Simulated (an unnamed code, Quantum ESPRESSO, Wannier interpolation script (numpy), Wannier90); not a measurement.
# free-standing triangular Co monolayer, spacing 3.0 A: anomalous Hall and Nernst conductivities from Wannier functions, part 3 of 3

How large a transverse current does the Berry curvature of free-standing triangular Co monolayer, spacing 3.0 A drive, and how does it follow the filling?

unnamed code; PBE, plane waves, spinors with spin–orbit coupling; Wannier interpolation.

So far, Hall conductivity along the spin axis (e²/h): step 4 (sums over the zone) -0.169; step 5 (outer window [-4.53, 38.0] eV from the Fermi level, gauge tb …) -0.043.

### 6. A variant

Level of this step: Wannier interpolation of PBE plane-wave DFT on spinors with spin-orbit coupling, norm-conserving fully relativistic potentials; rigid bands, intrinsic parts; majority spin along the axis (Wannier interpolation script (numpy)).

One choice of the model is changed to see whether the results hang on it: another start of the spread descent.

berry.in

```
seed = w
model = projections
fermi_energy = -1.75360
temperature = 300
threads = 2
electrons = 9
moments = -0.000 0.000 2.027
meshes = 65 65 1  135 135 1
reduce_mesh = true
outer_window = -6.28 36.02
frozen_window = -6.28 1.25
subspace_iterations = 15
spread_steps = 150
l_leaves_out = 2  # p shells of the metals
broadening = 0.2
start = sp3
bands_file = bands.tsv
path = 0 0 0  0.50000002 -2.03e-08 0  0.33333334 0.3333333 0  0 0 0
check_window = 1.5
```

Started as:

```
$ python berry.py berry.in
```

The log of the run:

```text
Wannier interpolation of Berry-phase quantities

 bands 152, functions 18, k-points 25 (5 5 1), neighbours 8
 states in the outer window: 111 to 143; frozen: 11 to 14
 subspace: Omega_I = 13.4084 A^2 after 15 iterations; least singular value of the projections 1.84e-01; spread descent 150 steps; share on the trial orbitals 0.9633
 total spread 17.3045 A^2
   n      centre (A)                     spread (A^2)
   1   -0.0840   -0.4735    6.5430     1.2077
   2   -0.1014   -0.4772    6.5011     1.2263
   3    0.4606    0.1800    6.5775     1.1826
   4    0.4797    0.1888    6.5639     1.1737
   5    0.0840    0.4735    7.4570     1.2078
   6    0.1000    0.4775    7.5012     1.2290
[...]
sums are averaged over 24 operations of the point group (12 with time reversal)
 Fermi level of the model for 9 electrons at 300 K: -1.7757 eV (-22 meV from the typed one)

 bands on the path within 1.5 eV of the Fermi level: miss against the run's own, r.m.s. 39.9 meV, largest 328 meV (550 levels)
 model ready after 5 s

 anomalous Hall conductivity at the Fermi level (S/cm)
   mesh            T = 0: yz          zx          xy    |  T: yz          zx          xy       seconds   points summed
   65   65    1          0.0         0.0       -90.2  |         0.0         0.0      -115.8       1.4      4225
  135  135    1          0.0         0.0       -99.7  |         0.0         0.0       -67.7       0.7      1875
 mesh 65 65 1: spin Hall z:xy x:yz y:zx     -59.1       0.2       8.4; orbital     541.4    -128.7     -15.2; Nernst   0.000   0.000  -0.959
 mesh 135 135 1: spin Hall z:xy x:yz y:zx     -61.9       0.2       9.3; orbital     541.6    -128.7     -15.1; Nernst   0.000   0.000  -0.555
 largest part removed by the averaging on the shifted mesh 65 65 1 (noise of model and mesh): ahc 0, shc 65, ohc 252

 at the Fermi level, T = 300 K: states below 8.998, density of states 4.358 /eV a cell
 anomalous Nernst conductivity yz zx xy (A/(m K)):     0.000     0.000    -0.555
 plasma energies xx yy zz (eV):    3.274    3.274    0.000
 spin moment of the model (muB):    0.000    0.000    2.158
 orbital moment about the atoms (muB):   0.0000   0.0000   0.3444
 spin Hall conductivity ((hbar/e) S/cm); rows current, columns field
   x         0.0        0.0        0.0
             0.0        0.0        0.2
             0.0       -9.3        0.0
   y         0.0        0.0       -0.2
             0.0        0.0        0.0
             9.3        0.0        0.0
   z         0.0      -61.9        0.0
            61.9        0.0        0.0
             0.0        0.0        0.0
 orbital (atom-centred) Hall conductivity ((hbar/e) S/cm); rows current, columns field
   x         0.0        0.0        0.0
             0.0        0.0     -128.7
             0.0       15.1        0.0
   y         0.0        0.0      128.7
             0.0        0.0        0.0
           -15.1        0.0        0.0
   z         0.0      541.6        0.0
          -541.6        0.0        0.0
             0.0        0.0        0.0
[...]
done after 7 s
```

Run time: 7.7 s. Hardware: 2 threads of Arm Neoverse V1, shared host; peak memory 0.39 GiB; 9.7 s of CPU time.

This step gave:

| Item | Value |
| --- | --- |
| gauge-invariant spread | 13.41 Å² |
| miss along the path near the Fermi energy, r.m.s. | 0.03988 eV |
| miss along the path near the Fermi energy, largest | 0.3280 eV |
| total spread | 17.30 Å² |

On the same mesh the Hall value goes from -0.134 to -0.245 e²/h, a change of 82 %, on a mesh that isn't converged, so noise and choice aren't told apart. The Nernst value goes from 0.14 to -0.78 nA/K.

### 7. Another try

The frozen window is ended under the Fermi energy on purpose, to show what it protects.

Changes to berry.in since step 6:

```diff
@@ -10,8 +10,8 @@
 outer_window = -6.28 36.02
-frozen_window = -6.28 1.25
 subspace_iterations = 15
 spread_steps = 150
+start = atomic
 l_leaves_out = 2  # p shells of the metals
 broadening = 0.2
-start = sp3
+frozen_window = -6.28 -3.25
 bands_file = bands.tsv
```

Started as:

```
$ python berry.py berry.in
```

The log of the run:

```text
Wannier interpolation of Berry-phase quantities

 bands 152, functions 18, k-points 25 (5 5 1), neighbours 8
 states in the outer window: 111 to 143; frozen: 5 to 7
 subspace: Omega_I = 10.8041 A^2 after 15 iterations; least singular value of the projections 1.84e-01; spread descent 51 steps; share on the trial orbitals 0.9387
 total spread 18.2237 A^2
   n      centre (A)                     spread (A^2)
   1    0.0000    0.0000    7.0008     1.7299
   2    0.0000    0.0000    7.0009     1.7346
   3    0.0000    0.0000    6.9991     1.7866
   4    0.0000    0.0000    6.9990     1.7989
   5    0.0000    0.0000    7.0000     1.6517
   6    0.0000    0.0000    7.0000     1.6653
[...]
sums are averaged over 24 operations of the point group (12 with time reversal)
 Fermi level of the model for 9 electrons at 300 K: -1.6613 eV (+92 meV from the typed one)

 bands on the path within 1.5 eV of the Fermi level: miss against the run's own, r.m.s. 214.1 meV, largest 1044 meV (510 levels)
 model ready after 5 s

 anomalous Hall conductivity at the Fermi level (S/cm)
   mesh            T = 0: yz          zx          xy    |  T: yz          zx          xy       seconds   points summed
   65   65    1          0.0         0.0      -170.2  |         0.0         0.0      -202.2       1.4      4225
  135  135    1          0.0         0.0      -176.4  |         0.0         0.0      -201.1       0.7      1875
 mesh 65 65 1: spin Hall z:xy x:yz y:zx     -93.3       1.3       3.4; orbital     553.2     -95.0     -15.4; Nernst   0.000   0.000   0.434
 mesh 135 135 1: spin Hall z:xy x:yz y:zx     -93.2       1.3       3.4; orbital     553.5     -95.0     -15.3; Nernst   0.000   0.000   0.474
 largest part removed by the averaging on the shifted mesh 65 65 1 (noise of model and mesh): ahc 0, shc 0, ohc 0

 at the Fermi level, T = 300 K: states below 8.998, density of states 3.691 /eV a cell
 anomalous Nernst conductivity yz zx xy (A/(m K)):     0.000     0.000     0.474
 plasma energies xx yy zz (eV):    3.124    3.124    0.000
 spin moment of the model (muB):    0.000    0.000    2.069
 orbital moment about the atoms (muB):   0.0000   0.0000   0.5181
 spin Hall conductivity ((hbar/e) S/cm); rows current, columns field
   x         0.0        0.0        0.0
             0.0        0.0        1.3
             0.0       -3.4        0.0
   y         0.0        0.0       -1.3
             0.0        0.0        0.0
             3.4        0.0        0.0
   z         0.0      -93.2        0.0
            93.2        0.0        0.0
             0.0        0.0        0.0
 orbital (atom-centred) Hall conductivity ((hbar/e) S/cm); rows current, columns field
   x         0.0        0.0        0.0
             0.0        0.0      -95.0
             0.0       15.3        0.0
   y         0.0        0.0       95.0
             0.0        0.0        0.0
           -15.3        0.0        0.0
   z         0.0      553.5        0.0
          -553.5        0.0        0.0
             0.0        0.0        0.0
[...]
done after 7 s
```

Wall time 7.1 s (2 threads); peak memory 0.39 GiB.

Read from the output:

```
gauge-invariant spread                             : 10.80 Å²
miss along the path near the Fermi energy, r.m.s.  : 0.2141 eV
miss along the path near the Fermi energy, largest : 1.044 eV
total spread                                       : 18.22 Å²
```

The miss along the path goes from 33 to 214 meV r.m.s. This model isn't held to the run's states at the Fermi energy, so its sums don't count.

### 8. What came out

| Property | Result |
| --- | --- |
| state | ferromagnetic |
| anomalous Hall conductivity at 300 K, σ_xy | -0.169 e²/h |
| anomalous Nernst conductivity at 300 K | -0.20 nA/K, in doubt |
| spin Hall conductivity z:xy (spin:current,field) at 300 K | -0.215 (hbar/e) e²/h |
| Wannier functions | 18, miss along the path 33 meV r.m.s. near the Fermi energy |

**Reading.** At 300 K the intrinsic Hall conductivity of the sheet is -0.169 e²/h (in doubt, see below). The spin Hall conductivity z:xy is -0.215 (hbar/e) e²/h. Within ±1.0 eV this spin Hall component is largest in size, about -1.2, with the Fermi energy shifted by -0.55 eV, and it changes sign in that range; away from zero shift the mesh wasn't checked. In doubt: the Hall value (not converged in the mesh) and the Nernst value (not converged in the mesh). A shift of the Fermi energy by ±0.1 eV moves the largest component between -0.375 and -0.108 e²/h, so doping, disorder or another functional can change it much. The curvature on the map reaches about 15 Å². In the results only the spin Hall component with the spin along the moments is given; where spin–orbit splittings are small, it also hangs on the damping of close pairs (0.02 eV here). Only the intrinsic part is computed; wherever there are carriers, scattering adds side-jump and skew parts of either sign. The typed magnetic state was kept; it was not shown to be the lowest, and a real sample may order otherwise. The atoms were not relaxed.

[Logs and program files are shortened in this print: banners, set-up blocks, solver, clock and traceback lines can be left out without a mark of their own.]

[Logs are printed without paths, hosts, clocks, repeated set-up lines and the standing remarks that a program may print on its own settings, such as how far it seeks lower states.]

[Hosts, paths, dates, database ids (printed as entryN), source tags and the programs' standing remarks are cut or masked in the printed files.]

[Where a cell is said to come from a database of computed structures, the database is the Materials Project.]

[Lattice constants of own cells that a recipe calls measured were typed without a cited source.]

[This study's Quantum ESPRESSO runs used version 7.5.]
